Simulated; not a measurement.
## (16,0) blue phosphorene nanotube (64 atoms): geometry optimisation

The cell holds 64 atoms: 64 P. Its edges and angles: a = 26.945 Å, b = 26.945 Å, c = 5.681 Å, α = 90.0°, β = 90.0°, γ = 90.0°. It derives from P (blue phosphorene). blue phosphorene sheet (a = 3.28 A) rolled into an (16,0) tube of diameter 16.70 A, 1 periods, 9 A of vacuum, displaced by a Gaussian of 0.02 A; then relaxed. Vacuum lies along a and b. The structure's axis is c.

| Property | Result |
| --- | --- |
| method | Kohn-Sham DFT, PBE+D3(BJ), PAW (set soft_2), plane waves |
| program | unnamed code |
| settings of one run | cutoff 420 eV, 1×1×3 k-mesh, Gaussian occupations, smearing width 0.05 eV, threads 4, repeats 1×1×1 |
| cost | 3 runs, 6.2 min in all on 4 threads of Arm Neoverse V2, shared host (the runs of this entry) |
| notes | The program’s warnings: slots ram shed and xc potential rough in thin density. |
| energy change in the relaxation | -7.107 meV/atom |
| r.m.s. displacement | 0.038 Å |
| largest displacement | 0.067 Å |
| free energy per atom | -755.8499 eV/atom |
| r.m.s. force component | 0.00658 eV/Å |
| spacing of highest filled and lowest empty level | 1.847 eV |
| wall time of the 3 DFT runs | 6.2 min |

Relaxation lowers the energy by 7.11 meV/atom and moves atoms by 0.038 Å r.m.s.; the r.m.s. force component goes from 0.30 to 0.0066 eV/Å. By the final cutoffs no bond was broken or made. The r.m.s. move is of the size of the random displacements put into the start (0.035 Å r.m.s. in three dimensions). From the first step to the last the energy fell by 0.455 eV, and the largest move was 0.07 Å (P25, with 1 other atom within 2 % of it).

[Hosts, paths, dates, database ids (printed as entryN), source tags and the programs' standing remarks are cut or masked in the printed files.]
